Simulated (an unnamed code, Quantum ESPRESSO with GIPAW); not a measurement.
# NMR parameters of a model of aluminoborate glass, Al4B8Li6O21

Which local units give which NMR lines? A small periodic model is made and every site computed. The system is an aluminoborate glass of 39 atoms, Al4B8Li6O21. Measured values for like units in real glasses exist for 11B in B[4]; they stand at the end.

This is a report of a sequence of runs, with most program output left out.

## 1. Electric field gradients

Nuclei with spin above ½ feel the field gradient, which sets the width and offset of their lines. It is a ground-state property, so one SCF run gives it.

This step: DFT, PBE, plane waves, PAW, scalar-relativistic, field gradients; PAW set soft_1, on the relaxed atoms.

Contents of input.yaml:

```yaml
crystal:
  lattice:
    - [7.59230077, -0.12378118, 0.08350669]
    - [-0.12378118, 7.56926124, 0.40841881]
    - [0.08350669, 0.40841881, 7.36442272]
  atoms:
    - { symbol: Al, position: [0.67814153, 0.11001383, 0.8954321] }
    - { symbol: Al, position: [0.73753322, 0.92469435, 0.55166748] }
    - { symbol: Al, position: [0.99204184, 0.24950865, 0.65325983] }
    - { symbol: Al, position: [0.13734306, 0.59156546, 0.86841776] }
    - { symbol: B, position: [0.84133784, 0.44654305, 0.9136147] }
    - { symbol: B, position: [0.08452061, 0.75728904, 0.50501509] }
    - { symbol: B, position: [0.57225158, 0.93917318, 0.22367514] }
    - { symbol: B, position: [0.27768674, 0.76184416, 0.20129726] }
[... 27 atom lines left out ...]
    - { symbol: O, position: [0.6672813, 0.52957042, 0.87818812] }
    - { symbol: O, position: [0.95222411, 0.44931177, 0.74679446] }
    - { symbol: O, position: [0.33984705, 0.37196756, 0.4598089] }
    - { symbol: O, position: [0.94466828, 0.5565537, 1.02774828] }
  symmetry: { detect: false }
kpoints:
  mp_grid: { grid: [2, 2, 2] }
scf:
  occupations: { method: fixed }
hamiltonian:
  xc: pbe
  pseudopotentials: { kind: paw, frozen_core: stored, paw: { folder: soft_1 } }
output:
  forces: true
  stress: true
  efg:
    quadrupole_moments_barn: { Al: 0.1466, B: 0.04059, Li: -0.0401, O: -0.02558 }
  write_density: true
  write_potential: true
  elf: true
  volumetric_format: npy
```

Started as:

```
$ dft run input.yaml --threads 4 --pin off --max-ram 14336MiB --backend cpu --events-out ev --progress --plain --runs-dir out
```

Elapsed: 17 s, on 4 threads of Arm Neoverse V1, shared host; peak memory 1.5 GiB.

The largest coupling is 6.9 MHz, on O22 (bridging B-O-B).

Electrostatic potential energy in the ac plane at fractional y = 0.246, with atoms of Al and B and Li and O within 0.2 Å of it. With pseudopotentials it is smooth inside the atoms' cores, unlike the true potential.

Values in eV, 11 rows by 16 columns, each cell a mean:
```
  3   2   4   4   0  -1   4   6   6   5   1  -1 -16 -20  -2   6
  5   6   4  -4 -27 -30 -13  -7   2   5   0  -1   2   5   6   5
 -7  -2  -2  -4 -19 -24  -7   1   6   7   5   4   5   4  -2  -8
  5  -9   1   6   5   4   7   9   9   9   8   8   7   2  -9   2
 -6  -7   3   7   8   9   9   9   9   9   9   8   8   4  -5  -7
-17  -9   3   3   5   7   8   9   8   8   8   8   7   6   5  -1
-25 -19  -9 -23 -12   4   8   9   8   8   6   4   3   5   7  -2
  5   4  -5 -22 -14   4   9   9   9   7   2 -16 -20  -3   6   8
  7   7   2 -28 -32  -9   9   9   8   7   2 -15 -20  -3   5   7
  1   0   3 -14 -19  -1   8   7   7   7   6   5   1   0   6   6
 -7 -13   0   6   7   8   7   6   6   6   6   1 -26 -30  -9   4
```
Columns run along a (7.6 Å; values clipped at the 3rd and 97th percentile), rows up along c (7.4 Å). Atoms in or near the plane, at fractional coordinates: Al at (0.99, 0.65), B at (0.31, 0.82), Li at (0.75, 0.26), O at (0.25, 0.19), O at (0.81, 0.00).

Valence density in the ac plane at fractional y = 0.246, with atoms of Al and B and Li and O within 0.2 Å of it. It is the smooth field of the valence electrons, not physical close to the nuclei.

Values in e/Å³, 11 rows by 16 columns, each cell a mean:
```
0.1 0.1 0.1 0.2 0.2 0.2 0.3 0.3 0.2 0.1 0.1 0.6 2.2 3.0 1.0 0.2
0.1 0.3 0.5 0.7 0.6 0.6 1.0 1.2 0.8 0.3 0.1 0.1 0.3 0.3 0.2 0.1
0.2 0.5 0.9 0.9 0.7 0.4 0.6 0.7 0.5 0.2 0.1 0.1 0.1 0.1 0.1 0.1
0.1 0.2 0.3 0.3 0.2 0.1 0.1 0.1 0.1 0.0 0.0 0.1 0.1 0.2 0.2 0.1
0.3 0.2 0.1 0.1 0.1 0.1 0.1 0.0 0.0 0.0 0.0 0.0 0.1 0.1 0.1 0.2
2.0 1.4 0.4 0.2 0.3 0.3 0.2 0.1 0.0 0.0 0.0 0.0 0.0 0.0 0.2 0.7
3.2 2.3 0.8 0.4 0.4 0.3 0.2 0.1 0.0 0.0 0.0 0.0 0.0 0.0 0.2 1.0
0.5 0.5 0.5 1.1 1.1 0.4 0.1 0.0 0.0 0.0 0.1 1.6 2.6 0.2 0.1 0.2
0.1 0.1 0.8 4.0 5.6 1.7 0.2 0.0 0.0 0.0 0.1 1.5 2.6 0.2 0.0 0.0
0.1 0.2 0.5 2.3 3.3 1.1 0.2 0.0 0.0 0.0 0.1 0.2 0.6 0.7 0.3 0.1
0.3 0.7 0.2 0.2 0.2 0.1 0.1 0.0 0.0 0.0 0.1 0.8 3.9 5.3 1.6 0.2
```
Columns run along a (7.6 Å), rows up along c (7.4 Å). Atoms in or near the plane, at fractional coordinates: Al at (0.99, 0.65), B at (0.31, 0.82), Li at (0.75, 0.26), O at (0.25, 0.19), O at (0.81, 0.00).

## 2. The SCF step for GIPAW

gipaw.x reads the ground state of pw.x, so the SCF is repeated there with files that carry the core reconstruction and a tight threshold.

A patched development version of Quantum ESPRESSO. The PAW files were made with ld1.x from the pslibrary 1.0.0 recipes, with GIPAW reconstruction switched on.

Contents of scf.in:

```
&control
  calculation = 'scf'
  prefix = 'x'
  outdir = './tmp/'
  pseudo_dir = './'
/
&system
  ibrav = 0
  nat = 39
  ntyp = 4
  ecutwfc = 50
  ecutrho = 330
  nbnd = 90
  nosym = .true.
/
&electrons
  conv_thr = 1.0d-09
  mixing_beta = 0.7
  electron_maxstep = 100
/
ATOMIC_SPECIES
  Al 26.982 Al.pbe-n-kjpaw_psl.1.0.0-gipaw.UPF
  B 10.810 B.pbe-n-kjpaw_psl.1.0.0-gipaw.UPF
  Li 6.940 Li.pbe-sl-kjpaw_psl.1.0.0-gipaw.UPF
  O 15.999 O.pbe-n-kjpaw_psl.1.0.0-gipaw.UPF
CELL_PARAMETERS angstrom
  7.59230077 -0.12378118 0.08350669
  -0.12378118 7.56926124 0.40841881
  0.08350669 0.40841881 7.36442272
ATOMIC_POSITIONS crystal
  Al 0.67814153 0.11001383 0.89543210
  Al 0.73753322 0.92469435 0.55166748
  Al 0.99204184 0.24950865 0.65325983
  Al 0.13734306 0.59156546 0.86841776
  B 0.84133784 0.44654305 0.91361470
  B 0.08452061 0.75728904 0.50501509
  B 0.57225158 0.93917318 0.22367514
  B 0.27768674 0.76184416 0.20129726
[... 27 atom lines left out ...]
  O 0.66728130 0.52957042 0.87818812
  O 0.95222411 0.44931177 0.74679446
  O 0.33984705 0.37196756 0.45980890
  O 0.94466828 0.55655370 1.02774828
K_POINTS automatic
  2 2 2 1 1 1
```

Started as:

```
$ mpirun -np 4 pw.x -nk 2 -in scf.in > scf.out
```

## 3. GIPAW: job nmr

A weak, long-wave magnetic field induces currents, and the field that they make at each nucleus is its shielding.

Contents of nmr.in:

```
&inputgipaw
  job = 'nmr'
  prefix = 'x'
  tmp_dir = './tmp/'
  restart_mode = 'from_scratch'
  verbosity = 'low'
  q_gipaw = 0.01
  spline_ps = .true.
  conv_threshold = 1.0d-12
  use_nmr_macroscopic_shape = .false.
  pawproj(1) = .true.
  pawproj(2) = .true.
  pawproj(3) = .true.
  pawproj(4) = .true.
/
```

Started as:

```
$ mpirun -np 4 gipaw.x -in nmr.in > nmr.out
```

This build of gipaw.x prints that it isn't audited and that its numbers are no references by themselves.

The f-sum rule, a check on cutoff and mesh, is missed by at most 0.017 electrons on its diagonal, or 4.4e-4 an atom.

## 4. NMR parameters atom by atom

A spectrum shows classes of sites and no single atoms, so each atom is labelled by its neighbours.

Shifts follow from reference lines fitted to measured solids with this functional and these files. 27Al: δ = (560.1 − σ) / 0.902, zero at aqueous Al3+, fitted to 7 measured sites in Al2O3, Al2PO4(OH)3, Al2SiO5, AlOOH, AlPO4 and Na2Al2B2O7, with a scatter of 4.0 ppm (standard error over the points kept); 11B: δ = (94.1 − σ) / 0.982, zero at BF3·OEt2, fitted to 4 measured sites in BN, Ca(BH4)2, CaB2Si2O8 and Na2Al2B2O7, with a scatter of 0.19 ppm (standard error over the points kept); 7Li: δ = (88.02 − σ), zero at aqueous Li+, fitted to 7 measured sites in Li2CO3, Li2O, Li2S, Li2Si2O5, Li3PO4, LiF and SrLi2SiO4, with a scatter of 0.56 ppm (standard error over the points kept); 17O: δ = (263.5 − σ) / 1.182, zero at liquid water, fitted to 7 measured sites in Al2O3, Li2SO4·H2O, MgO, Na2Si2O5 and SiO2, with a scatter of 5.0 ppm (standard error over the points kept). Those crystals were relaxed in atoms and cell by the unnamed code on the PAW set used for this model (soft_1). The σ that goes into the lines is σ_iso plus the shape term of a spherical sample, 7.3 ppm here. NaBH4 (an ordered model of a disordered phase, 8 ppm off the line) was left out of the boron fit. Of the shifts, some of 27Al (fitted from 12.6 to 70.3 ppm), some of 7Li (fitted from -0.65 to 2.8 ppm) and some of 17O (fitted from -8 to 109 ppm) lie beyond the fitted range, where the error can exceed the scatter.

The shieldings hold no macroscopic shape term. Neighbours count within bond cut-offs, each next neighbour once, also across a shared edge; Qn counts bridges to any network cation, and angles are those at anions between two network cations; modifiers count anions within a fixed reach (Li 2.6, Na and Ca 3.0, Sr 3.2, Ba 3.4, K 3.45 Å to O), and bonds to H stay out of an anion's mean; (×n) marks like atoms. Qn is a tetrahedron with n bridging anions; a number in brackets is a coordination number. C_Q is for 27Al, 11B, 7Li and 17O.

```
atom      surroundings                                                  further  mean bond (Å)  bridge angle (°)  σ_iso (ppm)  span (ppm)  δ_iso (ppm)  C_Q (MHz)   η_Q
 Al1             Al[4]                  next 2 Al, 3 B (an anion bridges three)          1.771               132        490.3        17.7         69.3       6.36  0.62
 Al2             Al[4]                  next 2 Al, 3 B (an anion bridges three)          1.762               130        493.7        19.0         65.4       3.39  0.11
 Al3             Al[4]                  next 3 Al, 3 B (an anion bridges three)          1.780               119        481.0        22.5         79.6       5.05  0.87
 Al4             Al[5]  next 1 Al, 4 B (an anion bridges three) (a shared edge)          1.881               126        520.9        84.7         35.3      -5.64  0.81
  B5              B[4]  next 3 Al, 1 B (an anion bridges three) (a shared edge)          1.485               113         85.6         7.6          1.2      -0.40  0.64
  B6              B[3]                                           next 2 Al, 1 B          1.389               139         71.9        42.3         15.2       2.61  0.38
  B7              B[3]                                           next 2 Al, 1 B          1.377               126         69.3        11.1         17.8       2.75  0.09
  B8              B[3]                                           next 1 Al, 2 B          1.384               140         74.4        35.2         12.7       2.29  0.34
  B9              B[3]                                                 next 2 B          1.381               141         71.6        41.7         15.5       2.42  0.37
 B10              B[3]                                           next 1 Al, 1 B          1.391               126         68.9        61.8         18.2       2.32  0.56
 B11              B[3]                                           next 1 Al, 2 B          1.380               131         72.5        10.0         14.6       2.68  0.09
 B12              B[3]                                                next 3 Al          1.384               139         70.9        13.2         16.2       2.50  0.14
Li13             Li[4]                                                        -          2.070                 -        80.69         6.9         0.04     -0.231  0.44
Li14             Li[4]                                                        -          2.033                 -        80.77        13.0        -0.04     -0.382  0.44
Li15             Li[5]                                                        -          2.180                 -        82.49         7.3        -1.75      0.088  0.83
Li16             Li[3]                                                        -          1.938                 -        80.83        11.6        -0.09     -0.261  0.53
Li17             Li[4]                                                        -          2.002                 -        81.16        10.0        -0.43      0.112  0.88
Li18             Li[3]                                                        -          1.995                 -        80.65        15.0         0.08      0.373  0.81
 O19   bridging Al-O-B                                                near 1 Li          1.576               119        183.8       135.6         61.3       5.26  0.78
 O20   bridging Al-O-B                                                near 1 Li          1.580               118        179.1       159.7         65.3       5.68  0.55
 O21  non-bridging B-O                                                near 2 Li          1.321                 -        121.8       266.8        113.7       3.82  0.33
 O22    bridging B-O-B                                                        -          1.372               150        136.0        69.7        101.7      -6.86  0.39
 O23    bridging B-O-B                                                        -          1.377               140        138.0       207.6        100.1      -6.35  0.77
 O24   bridging Al-O-B                                                near 1 Li          1.588               140        157.4       157.3         83.6      -5.18  0.36
 O25  non-bridging B-O                                                near 3 Li          1.357                 -        164.4       180.1         77.7       3.97  0.57
 O26   bridging Al-O-B                                                near 2 Li          1.637               119        193.0        41.5         53.5      -3.90  0.55
 O27   bridging Al-O-B                                                near 2 Li          1.605               120        201.2        93.5         46.5       4.20  0.96
 O28   bridging Al-O-B                                                near 1 Li          1.573               121        178.9       141.8         65.4       5.27  0.68
 O29   O on 3 (AlAlAl)                                                        -          1.801                 -        233.3        41.3         19.4       3.44  0.24
 O30   bridging Al-O-B                                                        -          1.541               152        159.1       144.6         82.2      -4.76  0.99
 O31   bridging Al-O-B                                                near 1 Li          1.632               142        176.4       160.9         67.5      -4.86  0.85
 O32   bridging Al-O-B                                                near 2 Li          1.588               118        182.1       107.1         62.8      -3.71  0.98
 O33   bridging Al-O-B                                                near 1 Li          1.558               159        189.1       123.9         56.8      -5.05  0.41
 O34   bridging Al-O-B                                                near 1 Li          1.593               128        178.2       147.5         66.0      -5.20  0.98
 O35    bridging B-O-B                                                near 1 Li          1.424               137        151.2       134.2         88.9      -6.81  0.68
 O36    bridging B-O-B                                                near 2 Li          1.445               126        172.2       119.0         71.1      -6.26  0.84
 O37    O on 3 (AlAlB)                                                        -          1.755                 -        177.0        28.1         67.0       3.94  0.91
 O38    bridging B-O-B                                                        -          1.406               132        142.2       162.9         96.5      -6.29  0.50
 O39   bridging Al-O-B                                                near 2 Li          1.660                95        187.1        22.8         58.5      -3.12  0.87
```

(Continued in part 2 of 2.)

[Logs are printed without paths, hosts, clocks, repeated set-up lines and the standing remarks that a program may print on its own settings, such as how far it seeks lower states.]

[Hosts, paths, dates, database ids (printed as entryN), source tags and the programs' standing remarks are cut or masked in the printed files.]

[Where a shifted k mesh is named, it is that of the shielding runs; field gradients and relaxations by the unnamed code can have run on the unshifted mesh.]

[This study's Quantum ESPRESSO runs used a patched development version (8.0dev).]
